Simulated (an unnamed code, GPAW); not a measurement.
# Geometry or basis: what sets the conductance of CO in line between two Pb chains

Aim: the conductance of CO in line between two Pb chains after relaxation, and whether geometry, basis or functional moves it most.

Calculated with GPAW 26.7.0 and the unnamed code; unnamed-code plane waves; relaxation of the junction with the lead ends held; PAW set soft_1, in the first sound run; inputs show where later runs differ.

## Step 1: Set-up

The cell holds 14 atoms: 12 Pb, 1 C and 1 O. Cell: a = 9.000 Å, b = 9.000 Å, c = 37.090 Å, α = 90.0°, β = 90.0°, γ = 90.0°. Regions: left lead, 6 atoms (6 Pb); channel, 2 atoms (1 C and 1 O); right lead, 6 atoms (6 Pb). Vacuum lies along a and b. The structure is stacked along c, and the current runs across the ab planes.

## Step 2: Relaxing the atoms

Transmission follows bond lengths closely, so the atoms between the held lead ends are relaxed first, from a slightly shaken start that lets symmetry break.

File input.yaml:

```yaml
crystal:
  lattice:
    - [9.0, 0.0, 0.0]
    - [0.0, 9.0, 0.0]
    - [0.0, 0.0, 37.0903]
  atoms:
    - { symbol: Pb, position: [0.5, 0.5, 0.0390937792] }
    - { symbol: Pb, position: [0.5, 0.5, 0.1172813377] }
    - { symbol: Pb, position: [0.5, 0.5, 0.1954688962] }
    - { symbol: Pb, position: [0.5, 0.5, 0.2736564547] }
    - { symbol: Pb, position: [0.5023183992, 0.4967350861, 0.3505713162] }
    - { symbol: Pb, position: [0.4902500981, 0.4988225595, 0.4310406816] }
    - { symbol: C, position: [0.5001102421, 0.5017061468, 0.4866743366] }
    - { symbol: O, position: [0.4970595138, 0.5088409557, 0.5164124516] }
    - { symbol: Pb, position: [0.5012451769, 0.5091319361, 0.5698760168] }
    - { symbol: Pb, position: [0.5003809817, 0.4982937349, 0.6484265642] }
    - { symbol: Pb, position: [0.5, 0.5, 0.7263435453] }
    - { symbol: Pb, position: [0.5, 0.5, 0.8045311038] }
    - { symbol: Pb, position: [0.5, 0.5, 0.8827186623] }
    - { symbol: Pb, position: [0.5, 0.5, 0.9609062208] }
kpoints:
  mp_grid: { grid: [1, 1, 2] }
hamiltonian:
  xc: pbe
  pseudopotentials: { kind: paw, paw: { folder: soft_1 } }
scf:
  occupations: { method: fermi_dirac, width: 0.1 }
relax:
  f_tol: 0.03
  max_steps: 80
  constraints: [{ sites: [0, 1, 2, 3, 10, 11, 12, 13] }]
```

Command:

```
$ dft run input.yaml --threads 4 --pin off --max-ram 8192MiB --backend cpu --events-out ev --progress --plain --runs-dir out
```

Numbers of over 12 decimals in the logs are rounded to 6 here.

The log of the run:

```text
Engine: dft, aarch64-unknown-linux-gnu
Pseudopotentials: kind: paw
Pseudopotential: Pb, paw, valence charge 14, recommended cutoff 420 eV (normal), soft_1/Pb.paw
Pseudopotential: C, paw, valence charge 4, recommended cutoff 420 eV (normal), soft_1/C.paw
Pseudopotential: O, paw, valence charge 6, recommended cutoff 420 eV (normal), soft_1/O.paw
Functional definition: PBE
  parameter kappa = 0.804
  parameter beta = 0.066725
  exchange = pbe_x(kappa = kappa, mu = beta*pi^2/3)
  correlation = pbe_c(beta = beta)
Crystal: 14 atoms, lattice volume = 3004.314 Å³
Basis set: ecut = 420 eV, 58711 PW (Γ), exchange–correlation on 128×128×500 points (8 copies of the dense FFT grid, shifted against one another)
Bands: 107, of which v1, the nominal top of the filled ones, is band 89 counted from 1 (88 counted from 0)
Symmetry: 1 space group operations
Space group: P1 (ITA 1), of the structure as read, at distance tolerance 1.4e-4 Å
k-points: 2
Non-local potential: Pb, projectors of the file, l = 0: 2, l = 1: 2, l = 2: 2, l = 3: 1
Non-local potential: C, projectors of the file, l = 0: 2, l = 1: 2, l = 2: 1
Non-local potential: O, projectors of the file, l = 0: 2, l = 1: 2, l = 2: 1
PAW form: soft (Blöchl's): semilocal exchange-correlation on the pseudo side does not see the compensation charge
PAW one-centre angular grid: Pb, 590 points (default); XC on 64 Gauss nodes
PAW one-centre angular grid: C, 110 points (default); XC on 64 Gauss nodes
PAW one-centre angular grid: O, 110 points (default); XC on 64 Gauss nodes
Initial density: superposition of atomic densities (neutral atoms: chi_scale 0, normalization atom)
Initial wavefunctions: pseudopotential atomic-orbital guess
Functional: x = pbe(κ = 0.804, μ = 0.219515), c = pbe(β = 0.066725)
SCF iter   1: F=—  HF=-143707.559111 eV  |F-HF|=—  |Δ(HF+E_count)|=         —  Δρ=2.09e-2  dr2=2.59e1  ethr=3.10e-3  ⟨swp⟩=6.0  Hψ=940  notcnv=0
preconditioner: auto → LDOS  [metal: Δε(μ)=0.089 eV  Ē_g=3.530 eV  σ=0.100 eV  W_gap=0.22  n_scr=280 (ndim 8)  ℏωp=3.8 eV  f_vac=0.689  D(μ)=14.50/eV (n_scr^D=38)  β→1.0]
SCF iter   2: F=—  HF=-143705.862592 eV  |F-HF|=—  |Δ(HF+E_count)|=    1.70e0  Δρ=1.33e-2  dr2=1.26e1  ethr=3.10e-3  ⟨swp⟩=5.0  Hψ=588  notcnv=0
SCF iter   3: F=—  HF=-143704.219044 eV  |F-HF|=—  |Δ(HF+E_count)|=    1.64e0  Δρ=3.61e-3  dr2=1.04e0  ethr=3.10e-3  ⟨swp⟩=3.5  Hψ=487  notcnv=0
SCF iter   4: F=—  HF=-143704.095152 eV  |F-HF|=—  |Δ(HF+E_count)|=   1.24e-1  Δρ=1.33e-3  dr2=1.24e-1  ethr=5.82e-4  ⟨swp⟩=2.0  Hψ=338  notcnv=0
SCF iter   5: F=—  HF=-143704.088907 eV  |F-HF|=—  |Δ(HF+E_count)|=   6.24e-3  Δρ=6.99e-4  dr2=5.35e-2  ethr=6.94e-5  ⟨swp⟩=3.0  Hψ=460  notcnv=0
SCF iter   6: F=—  HF=-143704.084826 eV  |F-HF|=—  |Δ(HF+E_count)|=   4.08e-3  Δρ=1.88e-4  dr2=1.81e-3  ethr=3.00e-5  ⟨swp⟩=2.0  Hψ=296  notcnv=0
SCF iter   7: F=—  HF=-143704.084848 eV  |F-HF|=—  |Δ(HF+E_count)|=   2.18e-5  Δρ=7.60e-5  dr2=4.55e-4  ethr=1.02e-6  ⟨swp⟩=2.0  Hψ=394  notcnv=0
SCF iter   8: F=—  HF=-143704.084820 eV  |F-HF|=—  |Δ(HF+E_count)|=   2.84e-5  Δρ=2.45e-5  dr2=4.27e-5  ethr=2.55e-7  ⟨swp⟩=2.0  Hψ=394  notcnv=0
SCF iter   9: F=-143704.084811 eV  HF=-143704.084819 eV  |F-HF|=7.11e-6  |Δ(HF+E_count)|=   1.22e-6  Δρ=8.23e-6  dr2=9.17e-6  ethr=1.26e-8  ⟨swp⟩=6.0  Hψ=826  notcnv=0
SCF 1 converged in 9 iterations: F = -143704.084811 eV  dr2 = 9.17e-6
  greatest PAW one-centre occupation: 0.981 electrons in one spin orbital (limit 2), on the Pb atom at site 8 (counted from 0), in its partial waves of l = 2
relax step   1: F+E_penalty+E_count = -143704.08481143 eV  Δ(F+E_penalty+E_count) = +0.000e0 eV  max|allowed force component| = 9.876e0 eV/Å  Δτ_max = 0.0000 Å  (9 SCF iters, dr2 threshold 2.25e-5 eV, accepted)
Initial density: handed on by an earlier stage of this run
Initial wavefunctions: those handed on with the density
iter 1 solved again at ethr=3.19e-4 eV; its pass at ethr=3.10e-3 eV (dr2=5.69e-1 eV) is discarded
SCF iter   1: F=—  HF=-143705.486214 eV  |F-HF|=—  |Δ(HF+E_count)|=         —  Δρ=3.81e-3  dr2=5.73e-1  ethr=3.19e-4  ⟨swp⟩=1.0  Hψ=956  notcnv=0
preconditioner: auto → LDOS  [metal: Δε(μ)=0.176 eV  Ē_g=4.486 eV  σ=0.100 eV  W_gap=0.41  n_scr=280 (ndim 8)  ℏωp=4.3 eV  f_vac=0.710  D(μ)=16.16/eV (n_scr^D=46)  β→1.0]
SCF iter   2: F=—  HF=-143705.388035 eV  |F-HF|=—  |Δ(HF+E_count)|=   9.82e-2  Δρ=1.40e-3  dr2=7.29e-2  ethr=3.19e-4  ⟨swp⟩=3.0  Hψ=430  notcnv=0
SCF iter   3: F=—  HF=-143705.383832 eV  |F-HF|=—  |Δ(HF+E_count)|=   4.20e-3  Δρ=4.91e-4  dr2=1.16e-2  ethr=4.10e-5  ⟨swp⟩=2.0  Hψ=462  notcnv=0
SCF iter   4: F=—  HF=-143705.381373 eV  |F-HF|=—  |Δ(HF+E_count)|=   2.46e-3  Δρ=1.60e-4  dr2=1.51e-3  ethr=6.53e-6  ⟨swp⟩=2.0  Hψ=390  notcnv=0
SCF iter   5: F=—  HF=-143705.381471 eV  |F-HF|=—  |Δ(HF+E_count)|=   9.84e-5  Δρ=5.34e-5  dr2=1.73e-4  ethr=8.49e-7  ⟨swp⟩=2.0  Hψ=395  notcnv=0
SCF iter   6: F=-143705.381482 eV  HF=-143705.381492 eV  |F-HF|=1.03e-5  |Δ(HF+E_count)|=   2.08e-5  Δρ=1.73e-5  dr2=1.96e-5  ethr=5.62e-8  ⟨swp⟩=3.5  Hψ=862  notcnv=0
SCF 2 converged in 6 iterations: F = -143705.381482 eV  dr2 = 1.96e-5
  greatest PAW one-centre occupation: 0.982 electrons in one spin orbital (limit 2), on the Pb atom at site 8 (counted from 0), in its partial waves of l = 2
relax step   2: F+E_penalty+E_count = -143705.38148150 eV  Δ(F+E_penalty+E_count) = -1.297e0 eV  max|allowed force component| = 1.939e0 eV/Å  Δτ_max = 0.1972 Å  (6 SCF iters, dr2 threshold 1.00e-4 eV, accepted)
iter 1 solved again at ethr=3.82e-4 eV; its pass at ethr=3.10e-3 eV (dr2=6.79e-1 eV) is discarded
SCF iter   1: F=—  HF=-143705.757532 eV  |F-HF|=—  |Δ(HF+E_count)|=         —  Δρ=2.82e-3  dr2=6.65e-1  ethr=3.82e-4  ⟨swp⟩=2.0  Hψ=921  notcnv=0
preconditioner: auto → LDOS  [metal: Δε(μ)=0.123 eV  Ē_g=4.494 eV  σ=0.100 eV  W_gap=0.30  n_scr=280 (ndim 8)  ℏωp=4.3 eV  f_vac=0.711  D(μ)=15.57/eV (n_scr^D=38)  β→1.0]
SCF iter   2: F=—  HF=-143705.708095 eV  |F-HF|=—  |Δ(HF+E_count)|=   4.94e-2  Δρ=9.03e-4  dr2=5.42e-2  ethr=3.74e-4  ⟨swp⟩=3.5  Hψ=314  notcnv=0
SCF iter   3: F=—  HF=-143705.705609 eV  |F-HF|=—  |Δ(HF+E_count)|=   2.49e-3  Δρ=4.00e-4  dr2=1.36e-2  ethr=3.05e-5  ⟨swp⟩=2.0  Hψ=428  notcnv=0
SCF iter   4: F=—  HF=-143705.704652 eV  |F-HF|=—  |Δ(HF+E_count)|=   9.56e-4  Δρ=1.81e-4  dr2=1.99e-3  ethr=7.66e-6  ⟨swp⟩=2.0  Hψ=370  notcnv=0
SCF iter   5: F=—  HF=-143705.704546 eV  |F-HF|=—  |Δ(HF+E_count)|=   1.07e-4  Δρ=6.25e-5  dr2=3.24e-4  ethr=1.12e-6  ⟨swp⟩=2.5  Hψ=330  notcnv=0
SCF iter   6: F=-143705.704539 eV  HF=-143705.704548 eV  |F-HF|=9.28e-6  |Δ(HF+E_count)|=   2.57e-6  Δρ=1.75e-5  dr2=1.78e-5  ethr=5.62e-8  ⟨swp⟩=4.0  Hψ=876  notcnv=0
[...]
relax step  26: F+E_penalty+E_count = -143709.06064762 eV  Δ(F+E_penalty+E_count) = -6.998e-2 eV  max|allowed force component| = 1.395e-1 eV/Å  Δτ_max = 0.1951 Å  (6 SCF iters, dr2 threshold 2.22e-5 eV, accepted)
relax step  27: F+E_penalty+E_count = -143709.12391003 eV  Δ(F+E_penalty+E_count) = -6.326e-2 eV  max|allowed force component| = 2.304e-1 eV/Å  Δτ_max = 0.1951 Å  (6 SCF iters, dr2 threshold 6.83e-6 eV, accepted)
relax step  28: F+E_penalty+E_count = -143709.18173204 eV  Δ(F+E_penalty+E_count) = -5.782e-2 eV  max|allowed force component| = 3.295e-1 eV/Å  Δτ_max = 0.1972 Å  (6 SCF iters, dr2 threshold 1.86e-5 eV, accepted)
relax step  29: F+E_penalty+E_count = -143709.25742059 eV  Δ(F+E_penalty+E_count) = -7.569e-2 eV  max|allowed force component| = 4.653e-1 eV/Å  Δτ_max = 0.1947 Å  (5 SCF iters, dr2 threshold 1.00e-4 eV, accepted)
relax step  30: F+E_penalty+E_count = -143709.32603708 eV  Δ(F+E_penalty+E_count) = -6.862e-2 eV  max|allowed force component| = 4.860e-1 eV/Å  Δτ_max = 0.2000 Å  (5 SCF iters, dr2 threshold 1.00e-4 eV, accepted)
relax step  31: F+E_penalty+E_count = -143709.36741061 eV  Δ(F+E_penalty+E_count) = -4.137e-2 eV  max|allowed force component| = 1.434e0 eV/Å  Δτ_max = 0.1948 Å  (5 SCF iters, dr2 threshold 1.00e-4 eV, accepted)
relax step  32: F+E_penalty+E_count = -143709.37085292 eV  Δ(F+E_penalty+E_count) = -3.442e-3 eV  max|allowed force component| = 1.745e-1 eV/Å  Δτ_max = 0.2000 Å  (5 SCF iters, dr2 threshold 1.00e-4 eV, accepted)
relax step  33: F+E_penalty+E_count = -143709.38309642 eV  Δ(F+E_penalty+E_count) = -1.224e-2 eV  max|allowed force component| = 1.786e-1 eV/Å  Δτ_max = 0.1447 Å  (6 SCF iters, dr2 threshold 1.90e-6 eV, accepted)
relax step  34: F+E_penalty+E_count = -143709.38717250 eV  Δ(F+E_penalty+E_count) = -4.076e-3 eV  max|allowed force component| = 2.711e-2 eV/Å  Δτ_max = 0.0829 Å  (6 SCF iters, dr2 threshold 1.99e-6 eV, accepted)
relax step  35: F+E_penalty+E_count = -143709.38717328 eV  Δ(F+E_penalty+E_count) = -7.846e-7 eV  max|allowed force component| = 2.710e-2 eV/Å  Δτ_max = 0.0000 Å  (4 SCF iters, accepted)
relax step  36: F+E_penalty+E_count = -143709.38743482 eV  Δ(F+E_penalty+E_count) = -2.615e-4 eV  max|allowed force component| = 1.279e-1 eV/Å  Δτ_max = 0.0779 Å  (7 SCF iters, accepted)
relax step  37: F+E_penalty+E_count = -143709.38892617 eV  Δ(F+E_penalty+E_count) = -1.491e-3 eV  max|allowed force component| = 3.981e-2 eV/Å  Δτ_max = 0.0274 Å  (4 SCF iters, dr2 threshold 1.63e-5 eV, accepted)
relax step  38: F+E_penalty+E_count = -143709.38899855 eV  Δ(F+E_penalty+E_count) = -7.238e-5 eV  max|allowed force component| = 4.646e-2 eV/Å  Δτ_max = 0.0117 Å  (6 SCF iters, accepted)
relax step  39: F+E_penalty+E_count = -143709.38886843 eV  Δ(F+E_penalty+E_count) = +1.301e-4 eV  max|allowed force component| = 6.763e-2 eV/Å  Δτ_max = 0.0515 Å  (7 SCF iters, rejected (line search))
relax step  40: F+E_penalty+E_count = -143709.38921507 eV  Δ(F+E_penalty+E_count) = -2.165e-4 eV  max|allowed force component| = 1.501e-2 eV/Å  Δτ_max = 0.0257 Å  (7 SCF iters, accepted)
relax step  41: F+E_penalty+E_count = -143709.38943015 eV  Δ(F+E_penalty+E_count) = -2.151e-4 eV  max|allowed force component| = 1.050e-1 eV/Å  Δτ_max = 0.0979 Å  (8 SCF iters, accepted)
relax step  42: F+E_penalty+E_count = -143709.38949113 eV  Δ(F+E_penalty+E_count) = -6.098e-5 eV  max|allowed force component| = 4.967e-2 eV/Å  Δτ_max = 0.0315 Å  (5 SCF iters, dr2 threshold 1.15e-6 eV, accepted)
relax step  43: F+E_penalty+E_count = -143709.38965107 eV  Δ(F+E_penalty+E_count) = -1.599e-4 eV  max|allowed force component| = 4.481e-2 eV/Å  Δτ_max = 0.0124 Å  (6 SCF iters, accepted)
relax step  44: F+E_penalty+E_count = -143709.38970459 eV  Δ(F+E_penalty+E_count) = -5.353e-5 eV  max|allowed force component| = 4.374e-2 eV/Å  Δτ_max = 0.0156 Å  (6 SCF iters, accepted)
relax step  45: F+E_penalty+E_count = -143709.38974766 eV  Δ(F+E_penalty+E_count) = -4.306e-5 eV  max|allowed force component| = 2.622e-2 eV/Å  Δτ_max = 0.0233 Å  (5 SCF iters, dr2 threshold 1.56e-6 eV, accepted)
iter 1 solved again at ethr=4.02e-10 eV; its pass at ethr=3.10e-3 eV (dr2=7.15e-7 eV) is discarded
SCF iter   1: F=—  HF=-143709.389703 eV  |F-HF|=—  |Δ(HF+E_count)|=         —  Δρ=3.41e-6  dr2=7.16e-7  ethr=4.02e-10  ⟨swp⟩=1.0  Hψ=512  notcnv=0
preconditioner: auto → LDOS  [insulator: Δε(μ)=0.360 eV  Ē_g=5.089 eV  σ=0.100 eV  W_gap=0.71  n_scr=280 (ndim 8)  ℏωp=4.5 eV  f_vac=0.711  D(μ)=11.41/eV (n_scr^D=28)  ε∞_Penn≈1.8  β→1.0]
SCF iter   2: F=—  HF=-143709.389748 eV  |F-HF|=—  |Δ(HF+E_count)|=   4.57e-5  Δρ=3.28e-6  dr2=7.58e-7  ethr=4.02e-10  ⟨swp⟩=2.0  Hψ=404  notcnv=0
SCF iter   3: F=-143709.389748 eV  HF=-143709.389748 eV  |F-HF|=1.19e-8  |Δ(HF+E_count)|=   1.65e-7  Δρ=7.59e-7  dr2=4.02e-8  ethr=5.62e-11  ⟨swp⟩=3.5  Hψ=963  notcnv=0
SCF 46 converged in 3 iterations: F = -143709.389748 eV  dr2 = 4.02e-8
relax step  46: F+E_penalty+E_count = -143709.38974803 eV  Δ(F+E_penalty+E_count) = -3.735e-7 eV  max|allowed force component| = 2.613e-2 eV/Å  Δτ_max = 0.0000 Å  (3 SCF iters, accepted)
SCF converged after 3 iterations
Free energy (F): -143709.389748 eV
Harris-Foulkes:  -143709.389748 eV  (|F-HF|=1.19e-8)
Internal energy: -143708.982936 eV  (E = F + TS)
E sigma→0 (E₀):  -143709.186342 eV
Entropy (-TS):   -0.406812 eV (-29.058 meV/atom)
Fermi energy:    -2.175657 eV
--- Per-component energies (eV) ---
  E_band       = -2737.439144
  E_kinetic    = 3755.848197
  E_local      = -38538.003611  (includes V_loc(G=0)·N_el)
  E_nonlocal   = 3741.171719
  E_hartree    = 16687.362662
  E_xc         = -2563.983077
  E_vxc        = -1771.868075  (∫ρ·V_xc dr)
  E_paw        = -124987.911330  (= ΣΔE_a)
  E_vpaw       = -3299.316480  (= ΣTr[D̂ρ^β])
  E_aug_tail   = 0.000694  (compensation charges beyond the density's cutoff)
  E_ewald      = -1803.468189
  E_smearing   = -0.406812  (= −TS)
  E_closure    = 0.000000  (closes the sum)
  Σ components = -143709.389748   (vs F -143709.389748, Δ=0.00e0)
--- Forces (eV/Å), atoms counted from 1 ---
  atom   1  Pb    -0.00089923     0.00153829     0.07188735
  atom   2  Pb     0.00080549    -0.00470180    -0.01311218
  atom   3  Pb     0.00011693     0.00058771    -0.73729850
  atom   4  Pb    -0.00052711     0.00415307     0.66879064
  atom   5  Pb    -0.00226338    -0.00117819    -0.00100802
  atom   6  Pb     0.00070544    -0.00014651    -0.00327624
  atom   7  C      0.00374738     0.00206781    -0.02349179
  atom   8  O     -0.00171325    -0.00268381     0.02613311
  atom   9  Pb    -0.00001632    -0.00024056    -0.00068607
  atom  10  Pb    -0.00021534     0.00106209     0.00062839
  atom  11  Pb    -0.00006740     0.00016451     0.10520246
  atom  12  Pb     0.00077810    -0.00168990    -0.26550781
  atom  13  Pb    -0.00032707     0.00163933     0.11862854
  atom  14  Pb    -0.00012624    -0.00063205     0.05310003
  max |Σ_I F_I| component: 6.00e-5 eV/Å
--- Relaxed structure (46 steps of the walk, 45 accepted, 0 SCFs on fresh bases) ---
  F+E_penalty+E_count = -143709.38974803 eV   max|allowed force component| = 2.613e-2 eV/Å
  atoms:
    - { symbol: Pb, position: [0.5, 0.5, 0.0390937792] }
    - { symbol: Pb, position: [0.5, 0.5, 0.1172813377] }
    - { symbol: Pb, position: [0.5, 0.5, 0.1954688962] }
    - { symbol: Pb, position: [0.5, 0.5, 0.2736564547] }
    - { symbol: Pb, position: [0.677615, 0.494072, 0.341605] }
    - { symbol: Pb, position: [0.319098, 0.493826, 0.341172] }
    - { symbol: C, position: [0.496890, 0.489763, 0.391824] }
    - { symbol: O, position: [0.496637, 0.487820, 0.423344] }
    - { symbol: Pb, position: [0.502340, 0.673929, 0.658511] }
    - { symbol: Pb, position: [0.502378, 0.323983, 0.658738] }
    - { symbol: Pb, position: [0.5, 0.5, 0.7263435453] }
    - { symbol: Pb, position: [0.5, 0.5, 0.8045311038] }
    - { symbol: Pb, position: [0.5, 0.5, 0.8827186623] }
    - { symbol: Pb, position: [0.5, 0.5, 0.9609062208] }
```

The job ended after 6.4 min (4 threads of Arm Neoverse V1, shared host; peak memory 3.4 GiB; 25 min of CPU time).

The steps of the relaxation (22 of 46):

```tsv
step	energy less that of the first step (eV)	largest force component (eV/Å)
1	0.0000	9.8757
3	-1.6197	1.8464
5	-2.0993	1.2050
7	-2.6450	0.6205
10	-3.2214	0.3572
12	-3.4726	1.9561
14	-3.6986	0.9777
16	-3.9094	0.2529
18	-4.1042	0.3309
20	-4.3389	0.5036
22	-4.5924	0.5136
25	-4.9059	0.2353
27	-5.0391	0.2304
29	-5.1726	0.4653
31	-5.2826	1.4343
33	-5.2983	0.1786
35	-5.3024	0.0271
37	-5.3041	0.0398
40	-5.3044	0.0150
42	-5.3047	0.0497
44	-5.3049	0.0437
46	-5.3049	0.0261
```

Relaxation step 39 was tried and not accepted.

The atoms that moved most (Å):

```tsv
atom	dx	dy	dz	length
Pb6	-1.540	-0.045	-3.333	3.672
Pb9	0.010	1.483	3.287	3.607
C7	-0.029	-0.107	-3.518	3.520
O8	-0.004	-0.189	-3.452	3.457
Pb10	0.018	-1.569	0.382	1.615
Pb5	1.578	-0.024	-0.333	1.613
```

Final coordinates:

```cif
data_structure
_symmetry_space_group_name_H-M 'P 1'
_symmetry_Int_Tables_number 1
_cell_length_a 9.0000
_cell_length_b 9.0000
_cell_length_c 37.0903
_cell_angle_alpha 90.000
_cell_angle_beta 90.000
_cell_angle_gamma 90.000
_cell_volume 3004.31
loop_
_atom_site_label
_atom_site_type_symbol
_atom_site_fract_x
_atom_site_fract_y
_atom_site_fract_z
_atom_site_occupancy
Pb1 Pb 0.50000 0.50000 0.03909 1
Pb2 Pb 0.50000 0.50000 0.11728 1
Pb3 Pb 0.50000 0.50000 0.19547 1
Pb4 Pb 0.50000 0.50000 0.27366 1
Pb5 Pb 0.67761 0.49407 0.34160 1
Pb6 Pb 0.31910 0.49383 0.34117 1
C7 C 0.49689 0.48976 0.39182 1
O8 O 0.49664 0.48782 0.42334 1
Pb9 Pb 0.50234 0.67393 0.65851 1
Pb10 Pb 0.50238 0.32398 0.65874 1
Pb11 Pb 0.50000 0.50000 0.72634 1
Pb12 Pb 0.50000 0.50000 0.80453 1
Pb13 Pb 0.50000 0.50000 0.88272 1
Pb14 Pb 0.50000 0.50000 0.96091 1
```

This step gave:

| Item | Value |
| --- | --- |
| free energy | -143709.3897 eV |
| smearing term TS | 0.4068 eV |
| symmetry operations | 1 |

The relaxation lowered the energy of the cell by 5.30 eV.

(Continued in part 2 of 3.)

[Logs are printed without paths, hosts, clocks, repeated set-up lines and the standing remarks that a program may print on its own settings, such as how far it seeks lower states.]

[Hosts, paths, dates, database ids (printed as entryN), source tags and the programs' standing remarks are cut or masked in the printed files.]
